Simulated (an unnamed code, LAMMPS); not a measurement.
# Glassy 96GeO2-4K2O (mol %) (81 atoms): cheaper and dearer calculations compared, part 3 of 3

One fixed geometry of glassy 96GeO2-4K2O (mol %) (81 atoms) is solved on a ladder of settings. A setting counts as converged where the r.m.s. difference of forces stays under 1 % of the r.m.s. force.

unnamed code; Kohn-Sham DFT, PBE, PAW (set soft_2), plane waves.

The cell: 26 Ge, 2 K and 53 O. The quench rate of 20 K/ps far exceeds what a furnace or splat quench reaches. The starting topology of bonds comes from the classical model. Only the Γ point is sampled in the main run, in a cell whose shortest periodic width is 11 Å.

So far. Step 8 (Support functions low): Forces differ from the reference by 4.3 meV/Å r.m.s., 0.37 % of their size, within a tolerance of 1 %; the energy by -7.9 meV/atom and the pressure by -0.093 GPa. It took 2.6 min and 14 cycles; the reference's time can't be set against it, since the two runs asked for unlike analyses.

### 11. The reference in detail

With the settings judged, the reference run is read for its physics.

Length of the force by element:

```tsv
element	coordination	atoms	mean length of the force (eV/Å)	spread	least	most
Ge	all	26	2.10	0.803	0.781	3.44
K	all	2	0.312	0.0842	0.227	0.396
O	all	53	1.85	0.698	0.605	3.69
```

Löwdin charges by element (they lack the spilled electrons, 0.044 e an atom on average):

```tsv
element	coordination	atoms	mean charge (e)	spread	least	most
Ge	all	26	1.64	0.0303	1.55	1.69
K	all	2	0.881	0.0016	0.879	0.882
O	all	53	-0.770	0.0252	-0.874	-0.687
```

Density of states as counts of states in windows of 1 eV (from the Fermi level), total and the larger projections:

```tsv
from (eV)	to (eV)	total	O p	Ge p	Ge s
-10	-9	12.6	7.7	1.2	2.7
-9	-8	14.0	9.1	1.8	2.2
-8	-7	24.3	17.9	5.4	0.4
-7	-6	29.1	21.7	6.6	0.2
-6	-5	11.1	8.9	1.4	0.1
-5	-4	49.0	42.0	4.0	0.3
-4	-3	73.6	68.7	2.3	0.3
-3	-2	65.6	63.3	1.0	0.1
-2	-1	13.7	13.3	0.2	0.0
-1	0	4.0	3.7	0.1	0.0
0	1	2.0	0.2	0.1	1.0
1	2	2.0	0.4	0.3	0.9
2	3	12.0	2.3	2.0	5.2
3	4	11.0	2.2	2.5	4.2
4	5	14.5	2.6	4.1	3.8
```

The curve was stored every 0.100 eV, coarse against its broadening of 0.08 eV, so these counts are rough.

Between -26 and -10 eV lie 366 more states.

The stored curve holds about 663 of the 700 electrons; the rest, give or take the few that broadening carries across the Fermi level, lie in deeper levels below its range.

The levels nearest the highest filled one (over half full), pooled over k-points and spins:

```tsv
level less the highest filled one (eV)	occupation
-1.20	2
-1.05	2
-0.887	2
-0.797	2
-0.276	2
0	2
0.944	0
2.18	0
2.63	0
2.69	0
2.92	0
3.14	0
```

ELF in the ac plane at fractional y = 0.532, with atoms of Ge and K and O within 0.2 Å of it. It is the smooth field of the valence electrons, not physical close to the nuclei.

Ten even steps from '0' (0.00) to '9' (0.87), each cell a mean:
```
0135554101210000000036763000000
1122222236652000000000000000000
5653212479862002343100000000002
8887422489862136887410000000026
9668621367631268899610011111127
8999720123211388569621257642125
6888510000000379888421489984112
1343100001000035653222479985100
0000000135542000112221247874100
0000001368875200246652012432000
0000000378887301699985100000000
0000000268875101599985100000000
0000000025531000267653100000000
0110000001101210122112111100000
3565200000002210121001234320001
8999720000000002453101245520014
9858841245410137887421244420027
9878732589851169658731112200037
7886423688973158889730000000025
2332222689973125787301332000001
0012322368752001221048998510000
0257764112320000000399999830000
2579997300000000000599899830000
1478997400000000000489999610000
```
Columns run along a (10.9 Å), rows up along c (10.9 Å). Atoms in or near the plane, at fractional coordinates: Ge at (0.64, 0.38), K at (0.72, 0.07), O at (0.06, 0.80), O at (0.53, 0.76), O at (0.54, 0.25), O at (0.07, 0.29).

Valence density in the ac plane at fractional y = 0.532, with atoms of Ge and K and O within 0.2 Å of it. It is the smooth field of the valence electrons, not physical close to the nuclei.

Ten steps, logarithmic in the rise over the least value, from '_' (0 e/Å³) to '@' (29 e/Å³), each cell a mean:
```
____..::----::..__________________________......______________
____..::====::........________________________________________
..::::--====::..::::::..______________________________________
--++++==::::....::::::..____....::::..______________________..
==****==::..____......____..::==++++--..__________________..::
--++++--..________________..::++****==::______....::....__....
..::::..____________________::==++++--::......::----::..______
______________________________..::::..........::----::..______
____________________..______________........__........________
________________..::--::..________..::::....__________________
________________::====--::______..::==--::..__________________
________________..------..______..--====--..__________________
________________..........______..::----::..__________________
__________________________________..--****--..________________
__......__________________________..++@@@@**::....____________
::--==--..____________________....::==####==::....____________
--****++--..______..________..--====----::......____________..
--++**++--....::----::..__..::==****++::..__________________..
..::----::::::--==++==::....::--++++==::______________________
____....::--::--====--::..____..::::....______________________
______....::....::::....________________..::----::____________
____..::::::..________________________..--==++++==..__________
____..--====::..______________________..--++++++==::__________
____::--====::..________________________::--====::..__________
```
Columns run along a (10.9 Å), rows up along c (10.9 Å). Atoms in or near the plane, at fractional coordinates: Ge at (0.64, 0.38), K at (0.72, 0.07), O at (0.06, 0.80), O at (0.53, 0.76), O at (0.54, 0.25), O at (0.07, 0.29).

Mean Löwdin charges: Ge +1.64, K +0.88, O -0.77 e (they miss 0.51 % of the electrons, so they add up to more than the cell's charge). The largest share in the top eV of filled states is O p (96 % of the projected weight), and in the lowest eV of empty states Ge s (52 % of the projected weight).

### 12. Distances and neighbours

These statistics describe the geometry on which the runs were made.

Density 3.62 g/cm³, 15.93 Å³ an atom.

g(r), total and by pair (bins of 0.2 Å):

```tsv
r (Å)	total	O-O	O-Ge	O-K	Ge-Ge	Ge-K	K-K
1.60	1.56	0.00	3.73	0.00	0.00	0.00	0.00
1.80	3.91	0.00	9.29	0.00	0.00	0.00	0.00
2.00	0.04	0.00	0.10	0.00	0.00	0.00	0.00
2.20	0.00	0.00	0.00	0.00	0.00	0.00	0.00
2.40	0.08	0.18	0.00	0.00	0.00	0.00	0.00
2.60	0.77	1.68	0.06	0.73	0.00	0.00	0.00
2.80	2.05	4.38	0.09	4.32	0.00	0.00	0.00
3.00	0.77	1.57	0.08	0.51	0.33	1.04	0.00
3.20	0.47	0.32	0.14	1.85	2.04	0.00	0.00
3.40	1.02	0.60	0.39	0.85	5.04	3.34	0.00
3.60	0.72	0.70	0.94	0.00	0.00	1.54	0.00
3.80	0.85	0.68	1.10	1.36	0.21	2.06	0.00
4.00	1.12	0.73	1.65	1.22	0.38	2.48	0.00
4.20	1.31	0.77	2.05	1.10	0.68	0.56	0.00
4.40	1.21	0.76	1.80	0.74	0.78	1.52	0.00
4.60	1.10	0.89	1.33	1.15	1.08	0.96	0.00
4.80	0.90	0.82	0.92	0.63	1.25	0.42	0.00
5.00	0.93	1.08	0.66	2.33	0.73	2.39	0.00
5.20	1.19	1.53	0.78	0.72	1.74	0.38	0.00
```

Bonds by pair of elements; cutoffs follow the first minimum of g(r), held within bounds set by covalent radii, and pairs that aren't listed don't count as bonded:

```tsv
pair A-B	cutoff (Å)	bonds	mean length (Å)	spread (Å)	shortest (Å)	B about A	A about B
O-Ge	2.27	106	1.74	0.056	1.64	2	4.08
O-K	3.15	9	2.8	0.125	2.58	0.17	4.5
```

The cutoff for O-K falls short of the minimum of g(r), so counts run low and odd coordinations can be artefacts.

How many atoms have how many bonded neighbours:

```tsv
element	mean	2	3	4	5	6
Ge	4.08	0	0	24	2	0
K	4.5	0	1	0	0	1
O	2.17	44	9	0	0	0
```

Oxygen atoms by the number of network formers (Si, P, Ge, B, Al, As, Ga) bound to them:

```tsv
network formers bound to O	O atoms	per cent
0	0	0
1	1	1.9
2	51	96.2
3	1	1.9
```

Network units: each former by its oxygen neighbours and how many of them bridge to another former:

```tsv
former	O neighbours	bridging O	atoms
Ge	4	3	1
Ge	4	4	23
Ge	5	5	2
```

Rings of the network by King's shortest-path rule, up to 12 atoms, one path for each pair of neighbours; H, halogens, alkali and alkaline-earth atoms are left out, and the last column divides by all other atoms, bonded or not:

```tsv
ring size (atoms)	rings	per network atom
8	5	0.063
10	17	0.215
12	12	0.152
```

For some of the pairs, g(r) has its first main peak near 2.8 Å (O-O), 1.7 Å (O-Ge), 2.8 Å (O-K) and 3.4 Å (Ge-Ge). 96 % of the oxygens bridge two formers (Ge) and 2 % are non-bridging; 2 % join three. The commonest Ge unit has 4 oxygens, 4 of them shared with other formers (23 of 26 atoms). Rings of 10 atoms are the most common (50 % of those counted); sizes run from 8 to 12, where the search stops.

Local excerpt of 9 atoms (numbers count through the whole input) about O63, which bears the longest force; x, y, z are measured from there.

```tsv
atom	x	y	z	distance (Å)	bonds	Löwdin charge (e)	Fx	Fy	Fz (eV/Å)
O63	0.00	0.00	0.00	0.00	2	-0.78	-3.39	-0.02	1.44
Ge20	1.55	-0.22	-0.48	1.64	4	1.63	1.38	1.16	-2.02
Ge19	-1.68	0.46	0.08	1.75	4	1.64	1.51	0.15	0.45
O72	1.43	-0.19	-2.20	2.63	2	-0.79	-0.64	-0.59	-0.27
O64	1.65	-2.06	-0.27	2.65	3	-0.69	0.48	-0.64	0.55
O46	-1.71	1.28	1.58	2.66	2	-0.81	-1.14	1.10	0.72
O55	2.65	0.93	-0.02	2.81	2	-0.75	1.25	0.39	1.56
O66	-2.08	1.67	-1.08	2.88	2	-0.77	-0.96	0.83	-1.30
O33	-2.76	-0.82	0.21	2.89	2	-0.77	0.78	-1.10	-0.94
```

The column of bonds counts only the pairs O-Ge within 2.27 Å, O-K within 3.15 Å; other neighbours, such as metal atoms beside each other in a compound, aren't counted, and periodic images can show an atom twice.

### 13. What came out

```json
{"free energy per atom": "-1787.6858 eV/atom", "pressure": "6.677 GPa", "r.m.s. force component": "1.181 eV/Å", "gap (highest filled to lowest empty level)": "0.9435 eV", "wall time of the 7 DFT runs": "11 min"}
```

What this shows: Tightening the reference moves its forces by 0.15 % with a cutoff of 600 eV and 0.92 % with the k-mesh 2×2×2, within the tolerance. Of the other numerical variants, support functions low (0.37 %) stays within 1 % of the reference; cutoff 250 eV (20 %) lies over 1 %. Among the changes of functional, dispersion, potentials or spin set against this reference, functional r2SCAN (500 eV) moves the forces most, by 155 meV/Å r.m.s. (13 %). At 81 atoms the run with support functions low takes roughly 5.0 times the time of plane waves (whose run also made extra analyses, so the like-for-like ratio is larger), in 14 SCF cycles against 9. Differences between support functions and plane waves include what basis error the plane-wave run still has.

The highest filled and lowest empty levels differ by 0.944 eV (at Γ alone); a semilocal functional tends to put such gaps too low. In a disordered cell it changes from sample to sample, and tail or defect levels can set it. 96 % of the oxygens bridge two formers (Ge) and 2 % are non-bridging; 2 % join three.

**Limits.** The force components of 1.2 eV/Å r.m.s. reflect the temperature of the frame as well as the gap between the generating potential and DFT. The stress is far from hydrostatic: its diagonal is 9.0, 5.9, 5.2 GPa, compression counted positive. The pressure of 6.7 GPa is that of one thermal frame, in which the classical model's bond lengths enter as well as the volume, without the kinetic term.

Measured cost of this study's runs, whether or not they are used above (K2Ge26O53, 81 atoms), on shared hosts:

| program | run | level | k-mesh | cutoff | hardware | wall time |
| --- | --- | --- | --- | --- | --- | --- |
| unnamed code | SCF and DOS | PBE | 1×1×1 | 420 eV | 4 threads of Arm Neoverse V1 | 32 s |
| unnamed code | SCF and DOS (altered settings) | PBE | 1×1×1 | 250 eV | 4 threads of Arm Neoverse V1 | 14 s |
| unnamed code | SCF and DOS | PBE | 1×1×1 | 930 eV | 4 threads of Arm Neoverse V1 | 1.8 min |
| unnamed code | SCF and DOS | PBE | 1×1×1 | 600 eV | 4 threads of Arm Neoverse V1 | 42 s |
| unnamed code | SCF and DOS | r2SCAN | 1×1×1 | 500 eV | 4 threads of Arm Neoverse V1 | 62 s |
| unnamed code | SCF and DOS | PBE, low-accuracy support functions | 1×1×1 | 420 eV | 4 threads of Arm Neoverse V1 | 2.6 min |
| unnamed code | SCF and DOS | PBE | 2×2×2 | 420 eV | 4 threads of Arm Neoverse V1 | 4.2 min |

[Logs are printed without paths, hosts, clocks, repeated set-up lines and the standing remarks that a program may print on its own settings, such as how far it seeks lower states.]

[Hosts, paths, dates, database ids (printed as entryN), source tags and the programs' standing remarks are cut or masked in the printed files.]
